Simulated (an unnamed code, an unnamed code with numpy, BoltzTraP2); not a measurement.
# Strain and the band edges of KScSe2 (invented, CuAu-ordered zincblende type), part 2 of 2

Wanted: volume and shear deformation potentials of KScSe2 (invented, CuAu-ordered zincblende type), with elastic constants from the same runs. The cell was relaxed beforehand at this level; its volume lies 19.1 % under that of the starting entry.

unnamed code; DFT PBE, scalar-relativistic, plane waves, PAW.

So far. Step 5 (Strained cell: uniform, -0.5 %): The pressure is 0.40 GPa.

## 8. Strained cell: along z, +0.5 %

A stretch along z gives the potentials and stresses for that axis.

The cell differs from the one that the last finished run ended in (a 4.290 → 4.312 Å, c 7.640 → 7.678 Å).

The input, input.yaml:

```yaml
crystal:
  lattice:
    - [4.3119957355, 0.0, 0.0]
    - [0.0, 4.3119957355, 0.0]
    - [0.0, 0.0, 7.6784139189]
  atoms:
    - { symbol: K, position: [0.0, 0.0, 0.0] }
    - { symbol: Sc, position: [0.5, 0.5, 0.5] }
    - { symbol: Se, position: [0.0, 0.5, 0.3116785084] }
    - { symbol: Se, position: [0.5, 0.0, 0.6883214916] }
kpoints:
  mp_grid: { grid: [6, 6, 4] }
hamiltonian:
  xc: pbe
scf:
  occupations: { method: gaussian, width: 0.01 }
  n_extra_bands: 8
output:
  forces: true
  stress: true
  eigenvalues: true
  eigenstates: { kpoints: [[0.5, 0.5, 0.5], [0.0, 0.0, 0.5], [0.0, 0.0, 0.0]] }
  write_potential: true
  volumetric_format: npy
relax:
  adjacent_minimum: "off"
  f_tol: 0.002
  max_steps: 30
```

On the command line:

```bash
> dft run input.yaml --threads 2 --pin off --max-ram 5120MiB --backend cpu --events-out ev --progress --plain --runs-dir out
```

Numbers of over 12 decimals in the logs are rounded to 6 here.

The program printed:

```text
[...]
Crystal: 4 atoms, lattice volume = 142.767 Å³
Basis set: ecut = 420 eV, 2793 PW (Γ), exchange–correlation on 60×60×108 points (8 copies of the dense FFT grid, shifted against one another)
Bands: 34, of which v1, the nominal top of the filled ones, is band 26 counted from 1 (25 counted from 0)
Symmetry: 8 space group operations
[...]
k-point 29: bands = [... 22 lower, 1.9599, 2.7118, 2.7118, 2.9231, 5.7194, 5.7194, 6.3734, 6.4578, ... 4 higher]
--- Relaxed structure (3 steps of the walk, 3 accepted, 0 SCFs on fresh bases) ---
  F+E_penalty+E_count = -14617.40495054 eV   max|allowed force component| = 3.277e-5 eV/Å
  atoms:
    - { symbol: K, position: [0, 0.0, 0.0] }
    - { symbol: Sc, position: [0.5, 0.5, 0.5] }
    - { symbol: Se, position: [0, 0.5, 0.312011] }
    - { symbol: Se, position: [0.5, 0.0, 0.687989] }
[key lines of the parts left out:]
SCF converged after 5 iterations
Free energy (F): -14617.404951 eV
Fermi energy:    4.580122 eV
P = ⅓ Tr σ = -0.1501 GPa (-1.501 kbar)
```

It took 21 s on 2 threads of Arm Neoverse V1, shared host; peak memory 0.45 GiB; 42 s of CPU time.

From the run's Fermi level; bands 1 to 26 are filled. Levels at the listed points:

```tsv
k1	k2	k3	band 24 (eV)	band 25 (eV)	band 26 (eV)	band 27 (eV)	band 28 (eV)	band 29 (eV)
0.5	0.5	0.5	-1.868	-1.868	-1.657	1.139	1.139	1.793
0	0	0.5	-2.391	-1.153	-1.153	1.49	1.749	1.965
0	0	0	-2.319	-1.139	-1.139	1.576	1.669	1.748
```

## 9. Strained cell: along z, -0.5 %

The opposite sign, so that central differences cancel the even orders.

The cell differs from the one that the last finished run ended in (c 7.678 → 7.602 Å).

Changes to input.yaml since step 8:

```diff
@@ -4,3 +4,3 @@
     - [0.0, 4.3119957355, 0.0]
-    - [0.0, 0.0, 7.6784139189]
+    - [0.0, 0.0, 7.6020117903]
   atoms:
```

The program printed:

```text
[...]
Crystal: 4 atoms, lattice volume = 141.347 Å³
Basis set: ecut = 420 eV, 2745 PW (Γ), exchange–correlation on 60×60×108 points (8 copies of the dense FFT grid, shifted against one another)
Bands: 34, of which v1, the nominal top of the filled ones, is band 26 counted from 1 (25 counted from 0)
Symmetry: 8 space group operations
[...]
k-point 29: bands = [... 22 lower, 2.0160, 2.7849, 2.7849, 2.9872, 5.7861, 5.7861, 6.4405, 6.5285, ... 4 higher]
--- Relaxed structure (3 steps of the walk, 3 accepted, 0 SCFs on fresh bases) ---
  F+E_penalty+E_count = -14617.40496477 eV   max|allowed force component| = 3.757e-5 eV/Å
  atoms:
    - { symbol: K, position: [0, 0.0, 0.0] }
    - { symbol: Sc, position: [0.5, 0.5, 0.500000] }
    - { symbol: Se, position: [0, 0.5, 0.311366] }
    - { symbol: Se, position: [0.5, 0.0, 0.688634] }
[key lines of the parts left out:]
SCF converged after 5 iterations
Free energy (F): -14617.404965 eV
Fermi energy:    4.639869 eV
P = ⅓ Tr σ = 0.1458 GPa (1.458 kbar)
```

Run time: 21 s. Hardware: 2 threads; peak memory 0.44 GiB.

From the run's Fermi level; bands 1 to 26 are filled. Levels at the listed points:

```tsv
k1	k2	k3	band 24 (eV)	band 25 (eV)	band 26 (eV)	band 27 (eV)	band 28 (eV)	band 29 (eV)
0.5	0.5	0.5	-1.855	-1.855	-1.653	1.146	1.146	1.801
0	0	0.5	-2.398	-1.161	-1.161	1.506	1.763	2.028
0	0	0	-2.31	-1.146	-1.146	1.596	1.733	1.762
```

## 10. Deformation potentials

Levels of different cells share no zero. Differences between bands need none; single edges are taken against the potential at the nuclei and a deep semicore band.

This step: DFT PBE, scalar-relativistic, plane waves, PAW (unnamed code with numpy post-processing).

Numbers from this step:

* modulus for uniform scaling (Voigt): 26.1 GPa
* conduction volume potential: 1.855 eV, from the deepest semicore band
* valence volume potential: 2.307 eV, from the deepest semicore band
* longitudinal constants: 40, 40, 45.9 GPa, along x, y and z of the run's Cartesian frame, ions relaxed
* effective acoustic potentials: 1.97, 3.72 eV, electrons and holes, as the scattering model takes them: the volume part, with a shear part where a uniaxial potential or b and d were obtained; below cubic symmetry the r.m.s. over the strain directions that were run, each counted once
* bulk modulus: 25.1 GPa
* volume deformation potential of the gap: -0.452 eV, dE_gap/dlnV
* pressure coefficient of the gap: 7.6 meV/GPa

Central differences at +-0.005; hydro per unit volume strain; mean over a degenerate set; potential at the nuclei: smooth potential under a Gaussian of 0.2 Å, mean over atoms; neither reference gives absolute potentials. Deformation, by row:

```tsv
strain	band	point	kx (Å⁻¹)	ky (Å⁻¹)	kz (Å⁻¹)	dE/d(strain), from the electrostatic potential at the nuclei (eV)	the same from the deepest semicore band (eV)	lowest branch less the mean (eV)	highest branch less the mean (eV)
hydro	conduction	A	-0.729	-0.729	-0.411	1.137	1.855	0	0
hydro	conduction	Z	0	0	-0.411	0.577	1.295	-	-
hydro	valence	Γ	0	0	0	1.589	2.307	0	0
xx	conduction	A	-0.729	-0.729	-0.411	0.459	1.698	-0.495	0.495
xx	conduction	Z	0	0	-0.411	0.069	1.308	-	-
xx	valence	Γ	0	0	0	0.436	1.675	-3.496	3.496
zz	conduction	A	-0.729	-0.729	-0.411	2.483	2.154	0	0
zz	conduction	Z	0	0	-0.411	1.594	1.266	-	-
zz	valence	Γ	0	0	0	3.878	3.55	0	0
```

One per cent more volume, by uniform scaling, moves the gap of 2.29 eV by -5 meV.

## 11. Summary of results

| Quantity | Value |
| --- | --- |
| modulus for uniform scaling (Voigt) | 26.1 GPa |
| conduction volume potential | 1.855 eV, from the deepest semicore band |
| valence volume potential | 2.307 eV, from the deepest semicore band |
| longitudinal constants | 40, 40, 45.9 GPa, along x, y and z of the run's Cartesian frame, ions relaxed |
| effective acoustic potentials | 1.97, 3.72 eV, electrons and holes, as the scattering model takes them: the volume part, with a shear part where a uniaxial potential or b and d were obtained; below cubic symmetry the r.m.s. over the strain directions that were run, each counted once |
| bulk modulus | 25.1 GPa |
| volume deformation potential of the gap | -0.452 eV, dE_gap/dlnV |
| pressure coefficient of the gap | 7.6 meV/GPa |

In words: The gap changes by -0.45 eV per unit of uniform volume strain, and by 8 meV per GPa of hydrostatic pressure. Uniform shrinking of the cell opens the gap. Pressure strains the axes unevenly, so the pressure coefficient follows from the strain along each axis and is not the volume potential over the bulk modulus. Differences between bands need no reference. Shifts of a single edge depend on the reference, and neither one used here is absolute. Spin–orbit coupling is left out, which can shift and split bands of the heavier elements. The structure was built on a prototype and is not known to exist; its stability against other structures was not tested. Below cubic symmetry pressure strains the axes unequally, so the pressure coefficient is built from the potentials along the axes and differs from −a/B.

[Launcher and loader lines and one remark on files are left out of these logs.]

[Logs are printed without paths, hosts, clocks, repeated set-up lines and the standing remarks that a program may print on its own settings, such as how far it seeks lower states.]

[Hosts, paths, dates, database ids (printed as entryN), source tags and the programs' standing remarks are cut or masked in the printed files.]
